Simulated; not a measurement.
# LiBr (001) on SrNbO3(001): work function and capacitance, part 4 of 5

Aim: how a film of LiBr (001) changes the work function of SrNbO3(001), and how thick it looks to a field.

Plane-wave DFT, PBE-D3(BJ), built-in PAW.

So far, work function, upper face (eV): step 2 (the bare metal) 2.00; step 3 (17 atoms, units 1) 2.24; step 6 (19 atoms, units 2) 2.41.

### 8. Atoms held, 19 atoms, units 2, field -0.1 V/Å

The input, input.yaml:

```yaml
crystal:
  lattice:
    - [3.8890873, 0.0, 0.0]
    - [0.0, 3.8890873, 0.0]
    - [0.0, 0.0, 34.1357398802]
  atoms:
    - { symbol: Sr, position: [0.0, 0.0, 0.2636532863] }
    - { symbol: O, position: [0.5, 0.5, 0.2636532863] }
    - { symbol: Nb, position: [0.5, 0.5, 0.3241162493] }
    - { symbol: O, position: [0.0, 0.5, 0.3241162493] }
    - { symbol: O, position: [0.5, 0.0, 0.3241162493] }
    - { symbol: Sr, position: [0.0, 0.0, 0.3845792122] }
    - { symbol: O, position: [0.5, 0.5, 0.3845792122] }
    - { symbol: Nb, position: [0.5, 0.5, 0.4447658222] }
    - { symbol: O, position: [0.0, 0.5, 0.4448149717] }
    - { symbol: O, position: [0.5, 0.0, 0.4448149717] }
    - { symbol: Sr, position: [0.0, 0.0, 0.5077537771] }
    - { symbol: O, position: [0.5, 0.5, 0.5051353388] }
    - { symbol: Nb, position: [0.5, 0.5, 0.5629777274] }
    - { symbol: O, position: [0.0, 0.5, 0.5646593011] }
    - { symbol: O, position: [0.5, 0.0, 0.5646593011] }
    - { symbol: Li, position: [0.5, 0.5, 0.6749982245] }
    - { symbol: Br, position: [0.0, 0.0, 0.6631655983] }
    - { symbol: Li, position: [0.0, 0.0, 0.7377266686] }
    - { symbol: Br, position: [0.5, 0.5, 0.7487371445] }
kpoints:
  mp_grid: { grid: [10, 10, 1] }
hamiltonian:
  xc: pbe
  dispersion: d3bj
scf:
  occupations: { method: fermi_dirac, width: 0.1 }
  convergence: { dr2_threshold: 1.0e-10 }
efield:
  axis: 3
  dipole_correction: true
  ramp_position: 0.97
  ramp_width: 0.06
  amplitude: -0.1
output:
  write_potential: true
  write_density: true
  volumetric_format: npy
```

Run with:

```
dft run input.yaml --threads 4 --pin off --max-ram 12288MiB --backend cpu --events-out ev --progress --plain --runs-dir out
```

Numbers of over 12 decimals in the logs are rounded to 6 here.

The log of the run:

```text
[...]
Crystal: 19 atoms, lattice volume = 516.303 Å³
Basis set: ecut = 420 eV, 10203 PW (Γ)
Bands: 91, of which v1, the nominal top of the filled ones, is band 72 counted from 1 (71 counted from 0)
Symmetry: 8 space group operations
[...]
k-points: 21 of 100
[...]
k-point 0: bands = [... 68 lower, 1.4382, 1.4382, 4.1021, 4.2390, 4.2390, 4.2605, 4.5494, 5.0790, ... 15 higher]
  k-point 1: bands = [... 68 lower, 1.3190, 1.3341, 4.2552, 4.4185, 4.4904, 4.5630, 4.8597, 5.1430, ... 15 higher]
  k-point 2: bands = [... 68 lower, 1.1749, 1.3492, 4.3229, 5.1383, 5.1633, 5.1655, 5.3244, 5.4249, ... 15 higher]
  k-point 20: bands = [... 68 lower, 1.5509, 2.1417, 5.8761, 7.1712, 7.1712, 7.2764, 7.3144, 7.3144, ... 15 higher]
[key lines of the parts left out:]
SCF converged after 22 iterations
Free energy (F): -35399.677030 eV
Fermi energy:    5.269028 eV
Dipole field:    D = -0.063739 V/Å  (p = -0.181865 e·Å, saw-weighted, corrected)
```

Run time: 1.7 min. Hardware: 4 threads of Arm Neoverse V1, shared host; peak memory 1.8 GiB.

The dipole is -0.182 e·Å.

### 9. Film on the metal, relaxed, 21 atoms, units 3

System of this step: 3 units of LiBr (001) on SrNbO3(001). The cell holds 21 atoms: 3 Sr, 9 O, 3 Nb, 3 Li and 3 Br. Cell: a = 3.889 Å, b = 3.889 Å, c = 36.886 Å, α = 90.0°, β = 90.0°, γ = 90.0°. Regions: metal, 15 atoms (3 Sr, 9 O and 3 Nb); film, 6 atoms (3 Li and 3 Br). Vacuum lies along c.

The next thickness, treated alike, to see whether the work function has settled and what the added layers screen.

The input, input.yaml:

```yaml
crystal:
  lattice:
    - [3.8890873, 0.0, 0.0]
    - [0.0, 3.8890873, 0.0]
    - [0.0, 0.0, 36.8857398802]
  atoms:
    - { symbol: Sr, position: [0.0, 0.0, 0.2439967323] }
    - { symbol: O, position: [0.5, 0.5, 0.2439967323] }
    - { symbol: Nb, position: [0.5, 0.5, 0.2999519059] }
    - { symbol: O, position: [0.0, 0.5, 0.2999519059] }
    - { symbol: O, position: [0.5, 0.0, 0.2999519059] }
    - { symbol: Sr, position: [0.0, 0.0, 0.3559070794] }
    - { symbol: O, position: [0.5, 0.5, 0.3559070794] }
    - { symbol: Nb, position: [0.5, 0.5, 0.4118622529] }
    - { symbol: O, position: [0.0, 0.5, 0.4118622529] }
    - { symbol: O, position: [0.5, 0.0, 0.4118622529] }
    - { symbol: Sr, position: [0.0, 0.0, 0.4678174265] }
    - { symbol: O, position: [0.5, 0.5, 0.4678174265] }
    - { symbol: Nb, position: [0.5, 0.5, 0.5237726] }
    - { symbol: O, position: [0.0, 0.5, 0.5237726] }
    - { symbol: O, position: [0.5, 0.0, 0.5237726] }
    - { symbol: Li, position: [0.5, 0.5, 0.6068941535] }
    - { symbol: Br, position: [0.0, 0.0, 0.6068941535] }
    - { symbol: Li, position: [0.0, 0.0, 0.6814487106] }
    - { symbol: Br, position: [0.5, 0.5, 0.6814487106] }
    - { symbol: Li, position: [0.5, 0.5, 0.7560032677] }
    - { symbol: Br, position: [0.0, 0.0, 0.7560032677] }
kpoints:
  mp_grid: { grid: [10, 10, 1] }
hamiltonian:
  xc: pbe
  dispersion: d3bj
scf:
  occupations: { method: fermi_dirac, width: 0.1 }
  convergence: { dr2_threshold: 1.0e-09 }
efield:
  axis: 3
  dipole_correction: true
  ramp_position: 0.97
  ramp_width: 0.06
relax:
  f_tol: 0.01
  max_steps: 90
  constraints: [{ sites: [0, 1, 2, 3, 4, 5, 6] }]
output:
  write_potential: true
  write_density: true
  volumetric_format: npy
```

The log of the run:

```text
[...]
Crystal: 21 atoms, lattice volume = 557.897 Å³
Basis set: ecut = 420 eV, 11003 PW (Γ), exchange–correlation on 54×54×500 points (8 copies of the dense FFT grid, shifted against one another)
Bands: 98, of which v1, the nominal top of the filled ones, is band 77 counted from 1 (76 counted from 0)
Symmetry: 8 space group operations
[...]
- { symbol: Nb, position: [0.5, 0.5, 0.521032] }
    - { symbol: O, position: [0, 0.5, 0.522641] }
    - { symbol: O, position: [0.5, 0.0, 0.522641] }
    - { symbol: Li, position: [0.5, 0.5, 0.622913] }
    - { symbol: Br, position: [0, 0.0, 0.616142] }
    - { symbol: Li, position: [0, 0.0, 0.690073] }
    - { symbol: Br, position: [0.5, 0.5, 0.690915] }
    - { symbol: Li, position: [0.5, 0.5, 0.759950] }
    - { symbol: Br, position: [0, 0.0, 0.764820] }
[key lines of the parts left out:]
SCF converged after 8 iterations
Free energy (F): -38391.049824 eV
Fermi energy:    5.264343 eV
Dipole field:    D = -0.001581 V/Å  (p = -0.004873 e·Å, saw-weighted, corrected)
Work function:   Φ+ = 2.3393 eV   Φ− = 2.2807 eV
```

Wall time 5.1 min (4 threads); peak memory 1.9 GiB; 20 min of CPU time.

Relaxation path:

```
step  energy less that of the first step (eV)  largest force component (eV/Å)
   1                                   0.0000                          1.8801
   2                                  -0.2394                          0.4645
   3                                  -0.2892                          0.1018
   4                                  -0.2954                          0.0497
   5                                  -0.2987                          0.0494
   6                                  -0.2990                          0.0287
   7                                  -0.2991                          0.0097
```

The run keeps the 8 symmetry operations that it works with, so distortions that break them were not tested.

The atoms that moved most (Å):

```
atom     dx     dy      dz  length
Li16  0.000  0.000   0.591   0.591
Br19  0.000  0.000   0.349   0.349
Br17  0.000  0.000   0.341   0.341
Br21  0.000  0.000   0.325   0.325
Li18  0.000  0.000   0.318   0.318
Li20  0.000  0.000   0.146   0.146
Nb13  0.000  0.000  -0.101   0.101
Sr11  0.000  0.000   0.079   0.079
```

The relaxation took 7 steps and lowered the energy by 0.30 eV; the largest force on the free atoms ends at 0.0097 eV/Å.

The work function is now 2.34 eV, +0.34 eV from the bare metal.

### 10. Atoms held, 21 atoms, units 3, field 0.1 V/Å

The input, input.yaml:

```yaml
crystal:
  lattice:
    - [3.8890873, 0.0, 0.0]
    - [0.0, 3.8890873, 0.0]
    - [0.0, 0.0, 36.8857398802]
  atoms:
    - { symbol: Sr, position: [0.0, 0.0, 0.2439967323] }
    - { symbol: O, position: [0.5, 0.5, 0.2439967323] }
    - { symbol: Nb, position: [0.5, 0.5, 0.2999519059] }
    - { symbol: O, position: [0.0, 0.5, 0.2999519059] }
    - { symbol: O, position: [0.5, 0.0, 0.2999519059] }
    - { symbol: Sr, position: [0.0, 0.0, 0.3559070794] }
    - { symbol: O, position: [0.5, 0.5, 0.3559070794] }
    - { symbol: Nb, position: [0.5, 0.5, 0.4116150062] }
    - { symbol: O, position: [0.0, 0.5, 0.4116617404] }
    - { symbol: O, position: [0.5, 0.0, 0.4116617404] }
    - { symbol: Sr, position: [0.0, 0.0, 0.4699493535] }
    - { symbol: O, position: [0.5, 0.5, 0.4674856592] }
    - { symbol: Nb, position: [0.5, 0.5, 0.5210316832] }
    - { symbol: O, position: [0.0, 0.5, 0.5226413452] }
    - { symbol: O, position: [0.5, 0.0, 0.5226413452] }
    - { symbol: Li, position: [0.5, 0.5, 0.6229126127] }
    - { symbol: Br, position: [0.0, 0.0, 0.6161418651] }
    - { symbol: Li, position: [0.0, 0.0, 0.6900729319] }
    - { symbol: Br, position: [0.5, 0.5, 0.6909149943] }
    - { symbol: Li, position: [0.5, 0.5, 0.7599501239] }
    - { symbol: Br, position: [0.0, 0.0, 0.764819934] }
kpoints:
  mp_grid: { grid: [10, 10, 1] }
hamiltonian:
  xc: pbe
  dispersion: d3bj
scf:
  occupations: { method: fermi_dirac, width: 0.1 }
  convergence: { dr2_threshold: 1.0e-10 }
efield:
  axis: 3
  dipole_correction: true
  ramp_position: 0.97
  ramp_width: 0.06
  amplitude: 0.1
output:
  write_potential: true
  write_density: true
  volumetric_format: npy
```

The log of the run:

```text
[...]
Crystal: 21 atoms, lattice volume = 557.897 Å³
Basis set: ecut = 420 eV, 11003 PW (Γ)
Bands: 98, of which v1, the nominal top of the filled ones, is band 77 counted from 1 (76 counted from 0)
Symmetry: 8 space group operations
[...]
k-points: 21 of 100
[...]
k-point 0: bands = [... 73 lower, 1.3073, 1.3073, 3.9692, 4.1066, 4.1066, 4.1277, 4.4161, 4.9068, ... 17 higher]
  k-point 1: bands = [... 73 lower, 1.2026, 1.2072, 4.1225, 4.2859, 4.3577, 4.4303, 4.7266, 4.9814, ... 17 higher]
  k-point 2: bands = [... 73 lower, 1.0514, 1.2374, 4.1902, 5.0058, 5.0306, 5.0344, 5.1920, 5.2616, ... 17 higher]
  k-point 20: bands = [... 73 lower, 1.4389, 2.0145, 5.8662, 7.0417, 7.0417, 7.1926, 7.1926, 7.4325, ... 17 higher]
[key lines of the parts left out:]
SCF converged after 25 iterations
Free energy (F): -38391.057195 eV
Fermi energy:    5.135513 eV
Dipole field:    D = 0.058729 V/Å  (p = 0.181068 e·Å, saw-weighted, corrected)
```

It took 2.2 min on 4 threads; peak memory 2.2 GiB.

The dipole is 0.181 e·Å.

### 11. Single point, 21 atoms, units 3, field -0.1 V/Å

Changes to input.yaml since step 10:

```diff
@@ -40,3 +40,3 @@
   ramp_width: 0.06
-  amplitude: 0.1
+  amplitude: -0.1
 output:
```

The log of the run:

```text
[...]
Crystal: 21 atoms, lattice volume = 557.897 Å³
Basis set: ecut = 420 eV, 11003 PW (Γ)
Bands: 98, of which v1, the nominal top of the filled ones, is band 77 counted from 1 (76 counted from 0)
Symmetry: 8 space group operations
[...]
k-points: 21 of 100
[...]
k-point 0: bands = [... 73 lower, 1.5490, 1.5490, 4.2138, 4.3515, 4.3515, 4.3731, 4.6631, 5.1917, ... 17 higher]
  k-point 1: bands = [... 73 lower, 1.4303, 1.4446, 4.3676, 4.5302, 4.6021, 4.6757, 4.9732, 5.2547, ... 17 higher]
  k-point 2: bands = [... 73 lower, 1.2849, 1.4605, 4.4355, 5.2480, 5.2748, 5.2781, 5.4369, 5.5348, ... 17 higher]
  k-point 20: bands = [... 73 lower, 1.6623, 2.2550, 6.0457, 7.2826, 7.2826, 7.4257, 7.4257, 7.4406, ... 17 higher]
[key lines of the parts left out:]
SCF converged after 26 iterations
Free energy (F): -38391.058137 eV
Fermi energy:    5.380702 eV
Dipole field:    D = -0.062009 V/Å  (p = -0.191182 e·Å, saw-weighted, corrected)
```

It took 2.2 min on 4 threads; peak memory 2.2 GiB; 8.8 min of CPU time.

The dipole is -0.191 e·Å.

### 12. Film on the metal, relaxed, 25 atoms, units 5

System of this step: 5 units of LiBr (001) on SrNbO3(001). The cell holds 25 atoms: 3 Sr, 9 O, 3 Nb, 5 Li and 5 Br. Cell: a = 3.889 Å, b = 3.889 Å, c = 42.386 Å, α = 90.0°, β = 90.0°, γ = 90.0°. Regions: metal, 15 atoms (3 Sr, 9 O and 3 Nb); film, 10 atoms (5 Li and 5 Br). Vacuum lies along c.

The next thickness, treated alike, to see whether the work function has settled and what the added layers screen.

The input, input.yaml:

```yaml
crystal:
  lattice:
    - [3.8890873, 0.0, 0.0]
    - [0.0, 3.8890873, 0.0]
    - [0.0, 0.0, 42.3857398802]
  atoms:
    - { symbol: Sr, position: [0.0, 0.0, 0.2123355644] }
    - { symbol: O, position: [0.5, 0.5, 0.2123355644] }
    - { symbol: Nb, position: [0.5, 0.5, 0.2610299598] }
    - { symbol: O, position: [0.0, 0.5, 0.2610299598] }
    - { symbol: O, position: [0.5, 0.0, 0.2610299598] }
    - { symbol: Sr, position: [0.0, 0.0, 0.3097243552] }
    - { symbol: O, position: [0.5, 0.5, 0.3097243552] }
    - { symbol: Nb, position: [0.5, 0.5, 0.3584187505] }
    - { symbol: O, position: [0.0, 0.5, 0.3584187505] }
    - { symbol: O, position: [0.5, 0.0, 0.3584187505] }
    - { symbol: Sr, position: [0.0, 0.0, 0.4071131459] }
    - { symbol: O, position: [0.5, 0.5, 0.4071131459] }
    - { symbol: Nb, position: [0.5, 0.5, 0.4558075413] }
    - { symbol: O, position: [0.0, 0.5, 0.4558075413] }
    - { symbol: O, position: [0.5, 0.0, 0.4558075413] }
    - { symbol: Li, position: [0.5, 0.5, 0.5281431902] }
    - { symbol: Br, position: [0.0, 0.0, 0.5281431902] }
    - { symbol: Li, position: [0.0, 0.0, 0.5930235016] }
    - { symbol: Br, position: [0.5, 0.5, 0.5930235016] }
    - { symbol: Li, position: [0.5, 0.5, 0.6579038129] }
    - { symbol: Br, position: [0.0, 0.0, 0.6579038129] }
    - { symbol: Li, position: [0.0, 0.0, 0.7227841243] }
    - { symbol: Br, position: [0.5, 0.5, 0.7227841243] }
    - { symbol: Li, position: [0.5, 0.5, 0.7876644356] }
    - { symbol: Br, position: [0.0, 0.0, 0.7876644356] }
kpoints:
  mp_grid: { grid: [10, 10, 1] }
hamiltonian:
  xc: pbe
  dispersion: d3bj
scf:
  occupations: { method: fermi_dirac, width: 0.1 }
  convergence: { dr2_threshold: 1.0e-09 }
efield:
  axis: 3
  dipole_correction: true
  ramp_position: 0.97
  ramp_width: 0.06
relax:
  f_tol: 0.01
  max_steps: 90
  constraints: [{ sites: [0, 1, 2, 3, 4, 5, 6] }]
output:
  write_potential: true
  write_density: true
  volumetric_format: npy
```

The log of the run:

```text
[...]
Crystal: 25 atoms, lattice volume = 641.084 Å³
Basis set: ecut = 420 eV, 12629 PW (Γ), exchange–correlation on 54×54×576 points (8 copies of the dense FFT grid, shifted against one another)
Bands: 112, of which v1, the nominal top of the filled ones, is band 87 counted from 1 (86 counted from 0)
Symmetry: 8 space group operations
[...]
- { symbol: Br, position: [0, 0.0, 0.535627] }
    - { symbol: Li, position: [0, 0.0, 0.598648] }
    - { symbol: Br, position: [0.5, 0.5, 0.601214] }
    - { symbol: Li, position: [0.5, 0.5, 0.663495] }
    - { symbol: Br, position: [0, 0.0, 0.663344] }
    - { symbol: Li, position: [0, 0.0, 0.727570] }
    - { symbol: Br, position: [0.5, 0.5, 0.725650] }
    - { symbol: Li, position: [0.5, 0.5, 0.785585] }
    - { symbol: Br, position: [0, 0.0, 0.790834] }
[key lines of the parts left out:]
SCF converged after 11 iterations
Free energy (F): -44373.960542 eV
Fermi energy:    5.389595 eV
Dipole field:    D = -0.001771 V/Å  (p = -0.006275 e·Å, saw-weighted, corrected)
Work function:   Φ+ = 2.3561 eV   Φ− = 2.2805 eV
```

The job ended after 9.3 min (4 threads; peak memory 2.4 GiB; 36 min of CPU time).

Relaxation path:

```
step  energy less that of the first step (eV)  largest force component (eV/Å)
   1                                   0.0000                          1.8796
   2                                  -0.2441                          0.4638
   3                                  -0.3151                          0.0909
   4                                  -0.3255                          0.0494
   5                                  -0.3259                          0.2110
   6                                  -0.3284                          0.0312
   7                                  -0.3287                          0.0361
   8                                  -0.3289                          0.0082
   9                                  -0.3290                          0.0086
```

Forces are held to the 8 operations that the run works with; a distortion that breaks them can't arise in this run.

The atoms that moved most (Å):

```
atom     dx     dy     dz  length
Li16  0.000  0.000  0.593   0.593
Br19  0.000  0.000  0.347   0.347
Br17  0.000  0.000  0.317   0.317
Li18  0.000  0.000  0.238   0.238
Li20  0.000  0.000  0.237   0.237
Br21  0.000  0.000  0.231   0.231
Li22  0.000  0.000  0.203   0.203
Br25  0.000  0.000  0.134   0.134
```

Running mean over 4.128 and then 2.75 Å of the planar mean; the ramp of the sawtooth is left out. The electron's electrostatic potential energy less the Fermi level by z:

```
z (Å)  electron's electrostatic potential energy less the Fermi level (eV)
    4                                                                 2.18
    5                                                                 1.93
    6                                                                0.729
    7                                                                -1.55
    8                                                                -4.55
    9                                                                -7.46
   10                                                                -9.59
   11                                                                -10.5
   12                                                                -10.6
   13                                                                -10.6
   14                                                                -10.5
   15                                                                -10.5
   16                                                                -10.6
   17                                                                -10.6
   18                                                                -10.1
   19                                                                -8.15
   20                                                                -6.38
   21                                                                -4.64
   22                                                                -4.01
   23                                                                -4.35
   24                                                                -5.04
   25                                                                -5.22
   26                                                                -5.22
   27                                                                -5.16
   28                                                                -5.23
   29                                                                -5.17
   30                                                                -5.18
   31                                                                -5.22
   32                                                                -5.07
   33                                                                -4.46
   34                                                                -2.85
   35                                                                -1.02
   36                                                                0.722
   37                                                                 2.04
   38                                                                 2.34
```

The relaxation took 9 steps and lowered the energy by 0.33 eV; the largest force on the free atoms ends at 0.0086 eV/Å.

By hand: a sheet of dipoles makes a step −p/(ε₀A) in the electron's potential. With e/ε₀ = 180.95 V·Å, p = -0.006275 e·Å and A = 15.13 Å², that is −180.95 × (-0.006275) / 15.13 = +0.075 eV, and the two vacuum levels of the run differ by +0.076 eV.

The work function is now 2.36 eV, +0.36 eV from the bare metal.

[end of part 4 of 5]

[Logs are printed without paths, hosts, clocks, repeated set-up lines and the standing remarks that a program may print on its own settings, such as how far it seeks lower states.]

[Hosts, paths, dates, database ids (printed as entryN), source tags and the programs' standing remarks are cut or masked in the printed files.]

[Maps of the electrostatic potential energy from the program leave out the sawtooth potential of an applied field or a dipole correction, so their vacuum need not be flat; planar profiles and work functions include it.]
